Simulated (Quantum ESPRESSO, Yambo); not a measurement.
# A GW chain in Yambo: Te2W (2H monolayer), part 2 of 3

How does a plane-wave GW calculation on Te2W (2H monolayer) run from the first input to the gap?

Quantum ESPRESSO 7.5 and Yambo 5.3.0; PBE and many-body steps on it, plane waves. Known limits of the many-body steps: not at the basis limit; no spin-orbit coupling.

So far. Step 2 (Ground state): The gap is direct, at (0.333, 0.333, 0.000). Step 3 (Bands along the symmetry lines): The gap is 1.052 eV, as in the run before at this level.

**4. Empty states on the mesh, 6×6×1 mesh, 92 bands**

Level of this step: DFT, PBE, plane waves, norm-conserving pseudopotentials (Quantum ESPRESSO).

The sums over transitions need many empty states on a uniform mesh; this step solves for them.

Input file pw.in:

```
&control
  calculation = 'nscf'
  prefix = 'x'
  outdir = 'o'
  pseudo_dir = 'pseudo'
/
&system
  ibrav = 0
  nat = 3
  ntyp = 2
  ecutwfc = 88.0
  nbnd = 92
  force_symmorphic = .true.
/
&electrons
  conv_thr = 1e-9
  electron_maxstep = 80
  diago_full_acc = .true.
  diago_thr_init = 5e-6
/
ATOMIC_SPECIES
  W 183.84 W.upf
  Te 127.6 Te.upf
CELL_PARAMETERS angstrom
  3.5631812421 -0.0000000000 0.0000000000
  -1.7815906210 3.0858054739 0.0000000000
  0.0000000000 0.0000000000 17.0000000000
ATOMIC_POSITIONS crystal
  W 0.3333333333 0.6666666667 0.5000000000
  Te 0.6666666667 0.3333333333 0.6068176499
  Te 0.6666666667 0.3333333333 0.3931823501
K_POINTS automatic
  6 6 1 0 0 0
```

On the command line:

```sh
$ OMP_NUM_THREADS=1 mpirun -n 4 pw.x -nk 4 -in pw.in > pw.out
```

Output:

```text
[banner, memory and clock lines left out]
Program PWSCF v.7.5 starts

     Atomic positions and unit cell read from directory:
     o/x.save/

     Message from routine setup:
     using ibrav=0 with symmetry is DISCOURAGED, use correct ibrav instead

     G-vector sticks info

     bravais-lattice index     =            0
     lattice parameter (alat)  =       6.7334  a.u.
     unit-cell volume          =    1261.3975 (a.u.)^3
     number of atoms/cell      =            3
     number of atomic types    =            2
     number of electrons       =        62.00
     number of Kohn-Sham states=           92
     kinetic-energy cutoff     =      88.0000  Ry
     charge density cutoff     =     352.0000  Ry
     Exchange-correlation= PBE
                           (   1   4   3   4   0   0   0)

     celldm(1)=   6.733437  celldm(2)=   0.000000  celldm(3)=   0.000000
     celldm(4)=   0.000000  celldm(5)=   0.000000  celldm(6)=   0.000000

     crystal axes: (cart. coord. in units of alat)
               a(1) = (   1.000000  -0.000000   0.000000 )
               a(2) = (  -0.500000   0.866025   0.000000 )
               a(3) = (   0.000000   0.000000   4.771017 )

     reciprocal axes: (cart. coord. in units 2 pi/alat)
               b(1) = (  1.000000  0.577350 -0.000000 )
               b(2) = (  0.000000  1.154701 -0.000000 )
               b(3) = ( -0.000000 -0.000000  0.209599 )
     Pseudo is Norm-conserving + core correction, Zval = 14.0
     Generated using ONCVPSP code by D. R. Hamann
     Using radial grid of 1396 points,  8 beta functions with:
     Pseudo is Norm-conserving + core correction, Zval = 24.0
     Generated using ONCVPSP code by D. R. Hamann
     Using radial grid of 1294 points,  8 beta functions with:
     W                14.00   183.84000     W ( 1.00)
     Te               24.00   127.60000     Te( 1.00)

     12 Sym. Ops. (no inversion) found

   Cartesian axes

     site n.     atom                  positions (alat units)
         1        W      tau(   1) = (  -0.0000000   0.5773503   2.3855087  )
         2        Te     tau(   2) = (   0.5000000   0.2886751   2.8951376  )
         3        Te     tau(   3) = (   0.5000000   0.2886751   1.8758799  )

     number of k points=     7
                       cart. coord. in units 2pi/alat
        k(    1) = (   0.0000000   0.0000000   0.0000000), wk =   0.0555556
        k(    2) = (   0.0000000   0.1924501   0.0000000), wk =   0.3333333
        k(    3) = (   0.0000000   0.3849002   0.0000000), wk =   0.3333333
        k(    4) = (   0.0000000  -0.5773503   0.0000000), wk =   0.1666667
        k(    5) = (   0.1666667   0.2886751   0.0000000), wk =   0.3333333
        k(    6) = (   0.1666667   0.4811252   0.0000000), wk =   0.6666667
        k(    7) = (   0.3333333   0.5773503   0.0000000), wk =   0.1111111

     Dense  grid:   140513 G-vectors     FFT dimensions: (  45,  45, 192)

     The potential is recalculated from file :
     o/x.save/charge-density

     Starting wfcs are   36 randomized atomic wfcs +   56 random wfcs

     Band Structure Calculation

     End of band structure calculation

          k = 0.0000 0.0000 0.0000 ( 17489 PWs)   bands (ev):

  -156.3915-156.3915-106.4379-106.4379-106.4379-106.4379-106.3765-106.3764
   -71.1047 -35.2972 -35.2812 -35.2812 -33.7290 -33.7290 -33.7190 -33.7190
   -33.6732 -33.6732 -33.6637 -33.6623 -33.6623 -33.6554 -10.0617  -8.9131
    -2.6471   0.9335   1.0931   1.0931   1.9904   1.9904   2.3958   5.9124
[...]
26.6265  26.7985  26.9587  26.9587

          k = 0.0000 0.1925 0.0000 ( 17517 PWs)   bands (ev):

  -156.3915-156.3915-106.4380-106.4380-106.4380-106.4379-106.3765-106.3764
[...]
27.3379  27.6590  27.7757  28.1849

          k = 0.0000 0.3849 0.0000 ( 17580 PWs)   bands (ev):

  -156.3915-156.3915-106.4381-106.4381-106.4380-106.4380-106.3765-106.3764
[...]
22.8952  22.9865  23.3474  23.4465  24.0132  24.4998  24.7969  25.0285
    25.2816  25.8254  26.6908  26.8281  26.8802  27.1118  27.6545  27.8655
    27.9981  28.8316  29.1655  29.4152

          k = 0.0000-0.5774 0.0000 ( 17584 PWs)   bands (ev):

     [... further k-points ...]

     highest occupied, lowest unoccupied level (ev):     2.9039    3.9555

     XML data file, pseudopotentials, collected wavefunctions
```

Wall time 55 s (4 MPI ranks of Arm Neoverse V1, shared host); peak memory 0.97 GiB.

Numbers from this step:

```
gap                                                           : 1.052 eV
k of the valence top                                          : 0.3333, 0.3333, 0
k of the conduction bottom                                    : 0.3333, 0.3333, 0
least direct gap                                              : 1.052 eV
k points computed                                             : 7
lowest point of the top converged band, above the valence top : 24.05 eV
```

On this mesh the gap is 1.052 eV.

**5. Conversion and set-up**

This step: Yambo 5.3.0; conversion and set-up on PBE, plane waves, norm-conserving pseudopotentials.

The states are converted to the many-body program's format and the q mesh is built.

On the command line:

```sh
$ (cd o/x.save; p2y > p2y.log; mv SAVE ../..); yambo > setup.log
```

Output:

```text
 Yambo, version 5.3.0

 [02] CORE Variables Setup
 =========================

  [02.01] Unit cells
  ==================

  Cell kind             :  HCP
  Atoms in the cell     :  W  Te
  number of W  atoms    :  1
  number of Te atoms    :  2

  List of atomic masses
  Mass of W     :  183.8400
  Mass of Te    :  127.6000

  List of atomic coordinates    : [cc]
  W1       : -0.27368E-09   3.8876       16.063      order 1
  Te1       :   3.36672   1.94378  19.49423  order 2
  Te2       :   3.36672   1.94378  12.63112  order 3

  Alat factors          :   6.73344   5.83133  32.12534 [a.u.]
  Direct lattice volume :   1261.40    [a.u.]
  Direct lattice vectors:  A[ 1 ]  A[ 2 ]  A[ 3 ]
   A[ 1 ]:  1.000000 -0.000000  0.000000  [iru]
   6.733437 -0.000000  0.000000  [cc]
   A[ 2 ]: -0.500000  1.000000  0.000000  [iru]
  -3.366718  5.831327  0.000000  [cc]
   A[ 3 ]:  0.000000  0.000000  1.000000  [iru]
    0.00000   0.00000  32.12534  [cc]

  Recip. lattice volume :  0.196647 [a.u.]
  Recip. lattice vectors:  B[ 1 ]  B[ 2 ]  B[ 3 ]
   B[ 1 ]:  1.000000  0.500000  0.000000  [iku]
   0.933132  0.538744 -0.000000  [cc]
   B[ 2 ]:  0.000000  1.000000  0.000000  [iku]
   0.000000  1.077488 -0.000000  [cc]
   B[ 3 ]:  0.000000  0.000000  1.000000  [iku]
  -0.000000 -0.000000  0.195583  [cc]

  [02.02] Symmetries
  ==================

  Inversion symmetry    : yes
  Spatial inversion     : no
  Inversion index       :  13
  K-space Time-reversal : yes
  Magnetic symmetries   : no
  Time-reversal derived K-space symmetries:  13  24
  Group table correct   : yes
  Symmetries units      :  [cc]

   [S  1]:   1.0000       0.0000       0.0000     -0.94273E-16   1.0000       0.0000       0.0000       0.0000       1.0000
   [S  2]:  -1.0000       0.0000       0.0000      0.32407E-10   1.0000       0.0000       0.0000       0.0000      -1.0000
   [S  3]: -0.500000  0.866025  0.000000 -0.866025 -0.500000  0.000000  0.000000  0.000000  1.000000
[...]
[S  9]: -0.500000 -0.866025  0.000000  0.866025 -0.500000  0.000000  0.000000  0.000000 -1.000000
   [S 10]: -0.500000  0.866025  0.000000 -0.866025 -0.500000  0.000000  0.000000  0.000000 -1.000000
     [... 12 further rows ...]
   [S*23]: -0.500000 -0.866025 -0.000000 -0.866025  0.500000 -0.000000 -0.000000 -0.000000 -1.000000
   [S*24]: -0.500000  0.866025 -0.000000  0.866025  0.500000 -0.000000 -0.000000 -0.000000 -1.000000

  [02.03] Reciprocal space
  ========================

  nG shells         :   6380
  nG charge         :  140513
  nG WFs            :  21087
  nC WFs            :  17622
  G-vecs. in first 80 shells:  [ Number ]
     1    3    5    7    9   11   17   29   41
    43   55   67   69   81   83   95  107  109
   115  127  139  151  153  165  177  189  201
[...]
777   789   801   803   815   827   851   863
  ...
  Shell energy in first 80 shells:  [ mHa ]
[...]
K/Q-points units:
  rlu = crystal or reduced units; cc = cartesian coordinates; iku = interal k-units

  K [1]          [rlu]:  0.000000  0.000000  0.000000
         WF components:  17489
  K [2]          [rlu]:  0.000000  0.166667  0.000000
         WF components:  17517
  K [3]          [rlu]:  0.000000  0.333333  0.000000
         WF components:  17580
  K [4]          [rlu]:  0.000000 -0.500000  0.000000
         WF components:  17584
  K [5]          [rlu]:  0.166667  0.166667  0.000000
         WF components:  17576
  K [6]          [rlu]:  0.166667  0.333333  0.000000
         WF components:  17615
  K [7]          [rlu]:  0.333333  0.333333  0.000000
         WF components:  17622

  [02.05] Energies & Occupations
  ==============================

  [X] === General ===
  [X] Electronic Temperature                        :  0.000000  0.000000 [eV K]
  [X] Bosonic    Temperature                        :  0.000000  0.000000 [eV K]
  [X] Finite Temperature mode                       : no
  [X] El. density                                   :  0.33169E+24 [cm-3]
  [X] Fermi Level                                   :  2.903854 [eV]

  [X] === Gaps and Widths ===
  [X] Conduction Band Min                           :  1.051632 [eV]
  [X] Valence Band Max                              :  0.000000 [eV]
  [X] Filled Bands                                  :  31
  [X] Empty Bands                                   :   32   92
  [X] Direct Gap                                    :  1.051632 [eV]
  [X] Direct Gap localized at k                     :   7
  [X] Indirect Gap                                  :  1.051632 [eV]
  [X] Indirect Gap between kpts                     :   7   7
  [X] Last valence band width                       :  0.859828 [eV]
  [X] 1st conduction band width                     :  1.956923 [eV]

  E @ K [1]:  [eV]
  -159.2953 -159.2953 -109.3418 -109.3418 -109.3418 -109.3418 -109.2803 -109.2803
[...]
occ @ K [1]
[...]
E @ K [2]:  [eV]
[...]
occ @ K [2]
[...]
E @ K [3]:  [eV]
[...]
occ @ K [3]
[...]
E @ K [4]:  [eV]
[...]
occ @ K [4]
[...]
E @ K [5]:  [eV]
[...]
occ @ K [5]
[...]
E @ K [6]:  [eV]
[...]
occ @ K [6]
[...]
E @ K [7]:  [eV]
[...]
occ @ K [7]
[...]
0.000000  0.000000  0.000000  0.000000  0.000000  0.000000  0.000000  0.000000
   0.000000  0.000000  0.000000  0.000000  0.000000  0.000000  0.000000  0.000000

 [03] Transferred momenta grid and indexing
 ==========================================

 IBZ Q-points                                      :   7
 BZ  Q-points                                      :   36

 K/Q-points units:
 rlu = crystal or reduced units; cc = cartesian coordinates; iku = interal k-units

 Q [1]          [rlu]:  0.000000  0.000000  0.000000
 Q [2]          [rlu]: -0.18143E-16  0.16667       0.0000
 Q [3]          [rlu]: -0.36286E-16  0.33333       0.0000
 Q [4]          [rlu]:  0.54429E-16 -0.50000       0.0000
 Q [5]          [rlu]:  0.166667  0.166667  0.000000
 Q [6]          [rlu]:  0.166667  0.333333  0.000000
 Q [7]          [rlu]:  0.333333  0.333333  0.000000

  [03.01] X indexes
  =================

   [03.01.01] Sigma indexes
   ========================

 [06] Game Over & Game summary
```

(Continued in part 3 of 3.)

[Paths, hosts, dates, memory and timing lines, banners, echoed tables and standing remarks are left out of the program output.]

[Logs are printed without paths, hosts, clocks, repeated set-up lines and the standing remarks that a program may print on its own settings, such as how far it seeks lower states.]

[Runs of the session that timed out or met a known fault of the program may be left out.]

[Hosts, paths, dates, database ids (printed as entryN), source tags and the programs' standing remarks are cut or masked in the printed files.]
